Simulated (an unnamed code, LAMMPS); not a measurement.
# Liquid aqueous KCl at 289 K (120 atoms): a short ab initio trajectory, part 3 of 3

How do the atoms of liquid aqueous KCl at 289 K (120 atoms) move, and what local order do they keep?

unnamed code; Kohn-Sham DFT, revPBE, PAW (set soft_2), plane waves.

The cell: 38 O, 76 H, 3 K and 3 Cl. The network of contacts between molecules at the start is that of the classical potential that made the cell. The functional has no dispersion term. The density was typed from a rule of thumb and may lie off the real one at this temperature. Sampling is at Γ alone, for a cell whose shortest periodic width is 11 Å.

So far, density (g/cm³): step 5 (local order late in the run) 1.17.

**6. Single point at the last frame**

The last frame is solved once more, with the analyses that the dynamics left out.

Contents of input.yaml:

```yaml
crystal:
  lattice:
    - [10.881, 0.0, 0.0]
    - [0.0, 10.881, 0.0]
    - [0.0, 0.0, 10.881]
  atoms:
    - { symbol: O, position: [0.36004, 0.41437, 0.72773] }
    - { symbol: H, position: [0.38847, 0.47488, 0.6679] }
    - { symbol: H, position: [0.38408, 0.33387, 0.68531] }
    - { symbol: O, position: [0.36198, 0.92502, 0.36934] }
    - { symbol: H, position: [0.38833, 0.90835, 0.28377] }
    - { symbol: H, position: [0.29372, 0.98374, 0.35977] }
    - { symbol: O, position: [0.75591, 0.34037, 0.35137] }
    - { symbol: H, position: [0.80048, 0.30255, 0.41823] }
    - { symbol: H, position: [0.8176, 0.30768, 0.28873] }
    - { symbol: O, position: [0.83163, 0.14716, 0.97706] }
    - { symbol: H, position: [0.83507, 0.17216, 0.89324] }
    - { symbol: H, position: [0.87804, 0.06822, 0.9803] }
    - { symbol: O, position: [0.1803, 0.13144, 0.04384] }
    - { symbol: H, position: [0.19316, 0.12967, 0.13188] }
    - { symbol: H, position: [0.16658, 0.04503, 0.01916] }
    - { symbol: O, position: [0.56445, 0.74237, 0.68094] }
    - { symbol: H, position: [0.63915, 0.74621, 0.72903] }
    - { symbol: H, position: [0.5635, 0.66417, 0.63849] }
    - { symbol: O, position: [0.76347, 0.89459, 0.78577] }
    - { symbol: H, position: [0.81652, 0.84794, 0.73362] }
    - { symbol: H, position: [0.79903, 0.87266, 0.86715] }
    - { symbol: O, position: [0.17623, 0.09331, 0.32339] }
    - { symbol: H, position: [0.16883, 0.16269, 0.37672] }
    - { symbol: H, position: [0.09165, 0.06352, 0.31255] }
    - { symbol: O, position: [0.55996, 0.15595, 0.11754] }
    - { symbol: H, position: [0.57891, 0.21862, 0.05544] }
    - { symbol: H, position: [0.55923, 0.07511, 0.07472] }
    - { symbol: O, position: [0.93385, 0.27336, 0.17099] }
    - { symbol: H, position: [0.00315, 0.32092, 0.13698] }
    - { symbol: H, position: [0.90265, 0.23551, 0.09221] }
    - { symbol: O, position: [0.05789, 0.27739, 0.71543] }
    - { symbol: H, position: [0.11982, 0.22718, 0.67769] }
    - { symbol: H, position: [0.98172, 0.23084, 0.70578] }
    - { symbol: O, position: [0.59565, 0.33663, 0.91269] }
    - { symbol: H, position: [0.51419, 0.32748, 0.88069] }
    - { symbol: H, position: [0.64493, 0.2938, 0.85348] }
    - { symbol: O, position: [0.08699, 0.74068, 0.3096] }
    - { symbol: H, position: [0.06567, 0.65732, 0.3151] }
    - { symbol: H, position: [0.1411, 0.73751, 0.23993] }
    - { symbol: O, position: [0.58054, 0.07079, 0.72043] }
    - { symbol: H, position: [0.63227, 0.01111, 0.76625] }
    - { symbol: H, position: [0.63459, 0.13833, 0.70044] }
    - { symbol: O, position: [0.10613, 0.48802, 0.17055] }
    - { symbol: H, position: [0.04228, 0.54602, 0.14272] }
    - { symbol: H, position: [0.1643, 0.52044, 0.11141] }
    - { symbol: O, position: [0.37096, 0.77893, 0.8474] }
    - { symbol: H, position: [0.43697, 0.82015, 0.89303] }
    - { symbol: H, position: [0.40049, 0.76276, 0.76506] }
    - { symbol: O, position: [0.42662, 0.18838, 0.56906] }
    - { symbol: H, position: [0.45323, 0.18271, 0.48076] }
    - { symbol: H, position: [0.47295, 0.12707, 0.61812] }
    - { symbol: O, position: [0.83962, 0.98469, 0.52709] }
    - { symbol: H, position: [0.82202, 0.05728, 0.57256] }
    - { symbol: H, position: [0.84883, 0.01122, 0.44092] }
    - { symbol: O, position: [0.87959, 0.71126, 0.62705] }
    - { symbol: H, position: [0.85813, 0.7104, 0.54069] }
    - { symbol: H, position: [0.84622, 0.63972, 0.66911] }
    - { symbol: O, position: [0.8763, 0.56948, 0.37007] }
    - { symbol: H, position: [0.83046, 0.48648, 0.36693] }
    - { symbol: H, position: [0.89182, 0.58707, 0.28356] }
    - { symbol: O, position: [0.42678, 0.42392, 0.34226] }
    - { symbol: H, position: [0.42625, 0.50321, 0.29544] }
    - { symbol: H, position: [0.33683, 0.40854, 0.35759] }
    - { symbol: O, position: [0.5795, 0.14743, 0.38254] }
    - { symbol: H, position: [0.58212, 0.14426, 0.29197] }
    - { symbol: H, position: [0.62683, 0.22505, 0.39822] }
    - { symbol: O, position: [0.36208, 0.14159, 0.84488] }
    - { symbol: H, position: [0.34492, 0.11493, 0.92867] }
    - { symbol: H, position: [0.4468, 0.10851, 0.82268] }
    - { symbol: O, position: [0.58711, 0.52258, 0.52234] }
    - { symbol: H, position: [0.51178, 0.50443, 0.47429] }
    - { symbol: H, position: [0.61876, 0.44295, 0.54059] }
    - { symbol: O, position: [0.36903, 0.32959, 0.11194] }
    - { symbol: H, position: [0.40948, 0.36151, 0.18952] }
    - { symbol: H, position: [0.41195, 0.25213, 0.10127] }
    - { symbol: O, position: [0.07147, 0.50535, 0.51753] }
    - { symbol: H, position: [0.00336, 0.53387, 0.46275] }
    - { symbol: H, position: [0.06081, 0.43191, 0.56738] }
    [... 36 atom lines left out ...]
    - { symbol: K, position: [0.20773, 0.33426, 0.91609] }
    - { symbol: K, position: [0.58947, 0.92969, 0.50176] }
    - { symbol: K, position: [0.09487, 0.84044, 0.5622] }
    - { symbol: Cl, position: [0.9312, 0.87855, 0.04296] }
    - { symbol: Cl, position: [0.76732, 0.24532, 0.65256] }
    - { symbol: Cl, position: [0.4786, 0.72478, 0.15973] }
kpoints:
  mp_grid: { grid: [1, 1, 1] }
hamiltonian:
  xc: revpbe
scf:
  occupations: { method: fixed }
output:
  forces: true
  stress: true
  populations: true
  dos:
    method: { smearing: { sigma: 0.1 } }
    de: 0.1
    projected: { site_lists: { Cl: [Cl], H: [H], K: [K], O: [O] } }
  eigenvalues: true
  write_density: true
  write_potential: true
  volumetric_format: npy
  elf: true
```

The run is started by

```sh
> dft run input.yaml --threads 4 --pin off --max-ram 8192MiB --backend cpu --events-out ev --progress --plain --runs-dir out
```

Numbers of over 12 decimals in the logs are rounded to 6 here.

The program printed:

```text
[...]
Crystal: 120 atoms, lattice volume = 1288.269 Å³
Basis set: ecut = 420 eV, 25269 PW (Γ), exchange–correlation on 150×150×150 points (8 copies of the dense FFT grid, shifted against one another)
Bands: 296, of which v1, the nominal top of the filled ones, is band 176 counted from 1 (175 counted from 0)
Symmetry: 1 space group operations
[...]
k-points: 1
[...]
SCF iter   1: F=—  HF=-30720.527311 eV  |F-HF|=—  |Δ(HF+E_count)|=         —  Δρ=3.82e-3  dr2=1.65e-1  ethr=1.77e-3  ⟨swp⟩=5.0  Hψ=1059  notcnv=0  defer=118
[...]
SCF iter   9: F=-30720.421802 eV  HF=-30720.421802 eV  |F-HF|=6.98e-9  |Δ(HF+E_count)|=   3.32e-8  Δρ=1.05e-6  dr2=1.18e-8  ethr=2.84e-11  ⟨swp⟩=10.0  Hψ=1654  notcnv=0
SCF 1 converged in 9 iterations: F = -30720.421802 eV  dr2 = 1.18e-8
[...]
SCF converged after 9 iterations
Free energy (F): -30720.421802 eV
[...]
Internal energy: -30720.421802 eV  (E = F + TS)
E sigma→0 (E₀):  -30720.421802 eV
Fermi energy:    -1.612350 eV
[...]
--- Forces (eV/Å), atoms counted from 1 ---
  atom   1  O      0.55459250    -1.47255471    -1.09928004
  atom   2  H      0.03997689    -0.08629346     0.29534439
  atom   3  H     -0.44145997     1.39595742     0.55924381
  atom   4  O      0.49457181    -0.34904731    -0.81648855
  atom   5  H     -0.18208437    -0.01245226     0.68732825
  atom   6  H     -0.20697982     0.23767089    -0.06205819
  atom   7  O      1.75460310    -0.64113803    -0.98987896
  atom   8  H     -0.26442151    -0.00269978     1.31443284
  atom   9  H     -1.18411363     0.82069101    -0.22030389
  atom  10  O      0.43308794    -0.54917431     0.90606535
  atom  11  H      0.07898112     0.24083734    -1.01678747
  atom  12  H     -0.33132776     0.31589919     0.02441078
  atom  13  O     -0.02063550    -0.70547841    -0.30902341
  atom  14  H      0.02288008    -0.02969483     0.51017758
[...]
atom 119  Cl     0.50748524     0.49570242     0.08422690
  atom 120  Cl     0.04547664     0.13855751     0.08535599
  max |Σ_I F_I| component: 4.82e-5 eV/Å
--- Stress (GPa, compression-positive) ---
        1.995265      -0.264687      -0.548971
       -0.264687       1.418758       0.270395
       -0.548971       0.270395       1.525262
  P = ⅓ Tr σ = 1.6464 GPa (16.464 kbar)
--- Band table (eV) ---
[...]
--- Löwdin populations: 120 sites ---
  site symbol       q [e]
     0      O      6.7166
     1      H      0.5963
     2      H      0.6142
[...]
119     Cl      7.5969
  spilling = 0.010395 (of n_electrons = 352.000000)
```

Elapsed: 18 s, on 4 threads of Arm Neoverse V2, shared host; peak memory 1.4 GiB.

The run gave:

- free energy: -30720.4218 eV
- free energy per atom: -256.0035 eV/atom
- SCF cycles: 9
- pressure: 1.646 GPa
- r.m.s. force component: 0.6457 eV/Å
- longest force: 2.549 eV/Å
- Fermi energy: -1.612 eV
- gap (highest filled to lowest empty level): 4.521 eV
- spilling of the projection: 0.01039

Length of the force by element:

```
element  coordination  atoms  mean length of the force (eV/Å)  spread   least   most
     Cl           all      3                            0.468   0.226   0.169  0.714
      H           all     76                            0.848   0.500  0.0491   2.34
      K           all      3                            0.316   0.126   0.194  0.489
      O           all     38                             1.32   0.484   0.483   2.55
```

Löwdin charges by element (they lack the spilled electrons, 0.030 e an atom on average):

```
element  coordination  atoms  mean charge (e)  spread   least    most
     Cl           all      3           -0.589  0.0062  -0.597  -0.582
      H           all     76            0.390  0.0122   0.355   0.415
      K           all      3            0.854  0.0041   0.851   0.859
      O           all     38           -0.704   0.023  -0.747  -0.650
```

States in the cell by windows of 1 eV, zero at the Fermi level; the larger projections on atomic orbitals stand beside the total:

```
from (eV)  to (eV)  total   O p   H s  Cl p   K p
      -14      -13    0.0   0.0   0.0   0.0   0.0
      -13      -12    6.0   0.0   0.3   0.0   0.0
      -12      -11    6.0   0.0   0.0   0.0   5.9
      -11      -10   12.0   0.2   0.0   0.0  11.8
      -10       -8    0.0   0.0   0.0   0.0   0.0
       -8       -7   17.8  12.2   5.2   0.1   0.0
       -7       -6   53.6  37.2  15.2   0.2   0.0
       -6       -5    4.6   3.2   1.3   0.0   0.0
       -5       -4   10.5   7.9   1.1   0.1   0.0
       -4       -3   37.5  29.8   2.7   0.2   0.1
       -3       -2   28.0  23.4   1.2   0.2   0.0
       -2       -1   38.4  36.7   0.2   0.9   0.0
       -1        0   54.9  38.7   0.4  15.2   0.0
        0        1    0.7   0.7   0.0   0.0   0.0
        1        4    0.0   0.0   0.0   0.0   0.0
        4        5    2.0   0.1   1.0   0.0   0.0
```

With fixed occupations the program's Fermi level is the highest filled level; weight inside the gap is the broadening of levels at its edges.

Between -26 and -14 eV lie 76 more states.

The levels nearest the highest filled one (over half full), pooled over k-points and spins:

```
level less the highest filled one (eV)  occupation
                                -0.334           2
                                -0.317           2
                                -0.289           2
                                -0.260           2
                                -0.217           2
                                     0           2
                                  4.52           0
                                  5.84           0
                                  6.05           0
                                  6.21           0
                                  6.33           0
                                  6.37           0
```

ELF in the bc plane at fractional x = 0.190, with atoms of O and H and K within 0.2 Å of it. It is the smooth field of the valence electrons, not physical close to the nuclei.

Ten even steps from '_' (0.00) to '@' (0.96), each cell a mean:
```
..--++++####--..++%%%%%%%%==____..::--====..________..--++++--
==..__..::..__--%%%%##%%%%**..______..::..________..--++##%%%%
%%--__________==%%%%%%%%%%**..____________________::++##****%%
%%==__________..++%%%%%%**::____::----::..________::**%%####%%
++..______________..::::..____..--====--::..______..==**%%%%%%
__::==--________________________--**##**--..________..--++++::
--%%@@%%--____....______________--%%@@%%++..__________________
**%%@@%%++..__::..________________--**++::__________________::
%%##++**##==..__________________________________..::--..____++
@@%%++##%%++..__________________________________..==**==..__++
##%%####++--..______________..::--..______::..__..==**++::__--
::----::..__________________..----..____..--==..__..----..____
________________..::--==++--......______::----::______________
..--====++**::__==######%%%%--__________......________________
++##%%##@@@@++..**@@##++####==..____________________________..
**%%##**%%%%==__++%%##++##**--____________..----::..________..
++%%####%%##::__::++##%%%%**..__________..--==++--..________..
--**%%%%%%**::____..--****::__..::..____..==####++..__________
__::------..______________..--++++--..____--%%%%**..__________
____..--==--______________::++****==..______--==::____________
__..++@@@@%%--____________::++##%%++..________________________
::--**%%%%##++..__________..--++**--......____________________
**%%%%**==####--______________..::--====::..________________..
**@@@@####%%##::__==**++--____..--==++==--..____________..__..
```
Columns run along b (10.9 Å), rows up along c (10.9 Å). Atoms in or near the plane, at fractional coordinates: O at (0.13, 0.04), H at (0.13, 0.13), O at (0.09, 0.32), O at (0.36, 0.37), O at (0.93, 0.87), O at (0.07, 0.61), H at (0.07, 0.70), K at (0.33, 0.92).

Electrostatic potential energy in the bc plane at fractional x = 0.190, with atoms of O and H and K within 0.2 Å of it. With pseudopotentials it is smooth inside the atoms' cores, unlike the true potential.

Ten even steps from '0' (-39 eV) to '9' (5 eV), each cell a mean:
```
9888899973126899999999999999999
9999999840002799999999999998668
9999999850003899999999999984003
9999999986457899999999999984003
9999999998889999999999999999779
9889999999999999987899999999999
8426999999999999985799999999999
8405899999999999998899999999999
7100699999999999999999999889999
7100699999999999999999998888999
9757999999999999999999998878899
9999999999999999999999999888999
9999999999998899999999999999999
9999889999754589999999999999999
9976427996000799999999999999999
9500158996001799999999999999999
9500389999644899999999999999999
9976899999987899999999889999999
9999999999999999999999888999999
9998789999999999999999999999999
9983069999999997589999999999999
9973059999999997479999999999999
8640017999999999899999999999999
7331038998788999999999999999999
```
Columns run along b (10.9 Å; values clipped at the 3rd and 97th percentile), rows up along c (10.9 Å). Atoms in or near the plane, at fractional coordinates: O at (0.13, 0.04), H at (0.13, 0.13), O at (0.09, 0.32), O at (0.36, 0.37), O at (0.93, 0.87), O at (0.07, 0.61), H at (0.07, 0.70), K at (0.33, 0.92).

Mean Löwdin charges: Cl -0.59, H +0.39, K +0.85, O -0.70 e (they miss 1.0 % of the electrons, so they add up to more than the cell's charge). The largest share in the top eV of filled states is O p (71 % of the projected weight), and in the lowest eV of empty states H s (52 % of the projected weight).

The surroundings of O97, which bears the longest force, nearest first, numbered as they follow in the input and with coordinates relative to it.

```
atom      x      y      z  distance (Å)  bonds  Löwdin charge (e)     Fx     Fy  Fz (eV/Å)
 O97   0.00   0.00   0.00          0.00      3              -0.72  -1.13   0.24       2.27
 H98   0.64  -0.01  -0.67          0.93      1               0.41   1.16  -0.26      -1.87
 H99  -0.86  -0.24  -0.37          0.97      1               0.41   0.08   0.01      -0.19
 H87   1.71   0.34   1.71          2.44      1               0.40   0.00   0.01      -0.13
 H78  -0.41  -1.74  -2.46          3.04      1               0.40  -0.99   0.12      -0.03
 H57  -2.74   0.52  -1.36          3.10      1               0.39  -0.26  -0.62      -0.07
O112  -3.03  -0.78  -0.19          3.13      2              -0.70   0.40  -0.30      -0.02
 O76  -0.29  -0.94  -3.01          3.16      2              -0.70   1.05   0.66       0.02
 O85   2.04  -0.21   2.44          3.18      3              -0.69   0.30   0.93       0.32
 O55  -2.38   1.30  -1.81          3.26      3              -0.72   0.50   1.09      -0.02
K115   1.19  -2.80   1.33          3.32      7               0.85   0.05   0.49      -0.01
 H90   0.04   3.15   1.10          3.34      1               0.38   0.62   0.70      -0.14
```

The column of bonds counts only the pairs H-O within 1.21 Å, O-K within 3.38 Å; other neighbours, such as metal atoms beside each other in a compound, aren't counted, and periodic images can show an atom twice.

**7. Another setting: hamiltonian.dispersion = "d4"**

Changed here: hamiltonian.dispersion = "d4".

This step: Kohn-Sham DFT, revPBE+D4, PAW (set soft_2), plane waves (unnamed code).

input.yaml, the sections that differ from step 6:

```yaml
hamiltonian:
  xc: revpbe
  dispersion: d4
output:
  forces: true
  stress: true
  populations: true
  dos:
    method: { smearing: { sigma: 0.08 } }
    de: 0.1
    projected: { site_lists: { Cl: [Cl], H: [H], K: [K], O: [O] } }
  eigenvalues: true
# crystal, kpoints, scf: as in step 6
```

The program printed:

```text
[...]
Crystal: 120 atoms, lattice volume = 1288.269 Å³
Basis set: ecut = 420 eV, 25269 PW (Γ), exchange–correlation on 150×150×150 points (8 copies of the dense FFT grid, shifted against one another)
Bands: 296, of which v1, the nominal top of the filled ones, is band 176 counted from 1 (175 counted from 0)
Symmetry: 1 space group operations
[...]
k-points: 1
[...]
SCF iter   1: F=—  HF=-30729.731210 eV  |F-HF|=—  |Δ(HF+E_count)|=         —  Δρ=3.82e-3  dr2=1.65e-1  ethr=1.77e-3  ⟨swp⟩=5.0  Hψ=1059  notcnv=0  defer=118
[...]
SCF iter   9: F=-30729.625702 eV  HF=-30729.625702 eV  |F-HF|=7.06e-9  |Δ(HF+E_count)|=   3.29e-8  Δρ=1.04e-6  dr2=1.17e-8  ethr=2.84e-11  ⟨swp⟩=5.0  Hψ=993  notcnv=0
SCF 1 converged in 9 iterations: F = -30729.625702 eV  dr2 = 1.17e-8
[...]
SCF converged after 9 iterations
Free energy (F): -30729.625702 eV
[...]
Internal energy: -30729.625702 eV  (E = F + TS)
E sigma→0 (E₀):  -30729.625702 eV
Fermi energy:    -1.612350 eV
[...]
--- Forces (eV/Å), atoms counted from 1 ---
  atom   1  O      0.55349960    -1.49917068    -1.08651952
  atom   2  H      0.04616762    -0.08169572     0.28334759
  atom   3  H     -0.43306865     1.37120469     0.55351775
  atom   4  O      0.47400503    -0.34650666    -0.80337200
  atom   5  H     -0.18239649    -0.01541004     0.68673131
  atom   6  H     -0.20818074     0.23945006    -0.05500603
  atom   7  O      1.75583476    -0.64834548    -0.97208404
  atom   8  H     -0.26549690    -0.00690325     1.31770559
  atom   9  H     -1.18115253     0.81856669    -0.22100339
  atom  10  O      0.41215243    -0.57470764     0.92145357
  atom  11  H      0.07038276     0.23896262    -1.01935497
  atom  12  H     -0.33235688     0.31058191     0.02897947
  atom  13  O     -0.02575554    -0.70590077    -0.30028712
  atom  14  H      0.01980368    -0.02323352     0.51665442
[...]
atom 119  Cl     0.45026569     0.45755991     0.08829969
  atom 120  Cl     0.04931928     0.14122695     0.06794282
  max |Σ_I F_I| component: 4.91e-5 eV/Å
--- Stress (GPa, compression-positive) ---
        0.578842      -0.276073      -0.539836
       -0.276073       0.010290       0.255313
       -0.539836       0.255313       0.098160
  P = ⅓ Tr σ = 0.2291 GPa (2.291 kbar)
--- Band table (eV) ---
[...]
--- Löwdin populations: 120 sites ---
  site symbol       q [e]
     0      O      6.7166
     1      H      0.5963
     2      H      0.6142
[...]
119     Cl      7.5969
  spilling = 0.010395 (of n_electrons = 352.000000)
```

It took 18 s on 4 threads; peak memory 1.4 GiB; 69 s of CPU time.

Geometry and reference: those of the single point at the last frame.

Forces differ from those of the single point at the last frame by 13 meV/Å r.m.s., 2.0 % of their size; the pressure by -1.4 GPa.

**8. What came out**

```yaml
mean_temperature_second_half: 290.5 K
temperature_swing_second_half: 16.83 K
slope_of_the_conserved_energy_against_time_by_least_squares: -0.1118 meV/atom/ps
free_energy_per_atom: -256.0035 eV/atom
pressure: 1.646 GPa
r_m_s_force_component: 0.6457 eV/Å
spacing_of_highest_filled_and_lowest_empty_level: 4.521 eV
wall_time_of_the_4_dft_runs: 33 min
```

**Reading.** Over the second half of 200 fs the temperature averages 291 K with swings of 17 K r.m.s. The conserved energy stays within 0.13 meV/atom, peak to peak. The run spans 0.20 ps, too short for its means to be equilibrium values. The 38 water molecules hold 2.47 hydrogen bonds each to other water on average, with a mean O–O distance of 2.88 Å. Between filled and empty levels lie 4.52 eV (at Γ alone); a semilocal functional tends to put such gaps too low. In a disordered cell it changes from sample to sample and from frame to frame.

Caveats: The pressure of 1.6 GPa is that of one thermal frame at a volume set beforehand, without the kinetic term and with the strain of bonds inside molecules.

[Logs are printed without paths, hosts, clocks, repeated set-up lines and the standing remarks that a program may print on its own settings, such as how far it seeks lower states.]

[Hosts, paths, dates, database ids (printed as entryN), source tags and the programs' standing remarks are cut or masked in the printed files.]
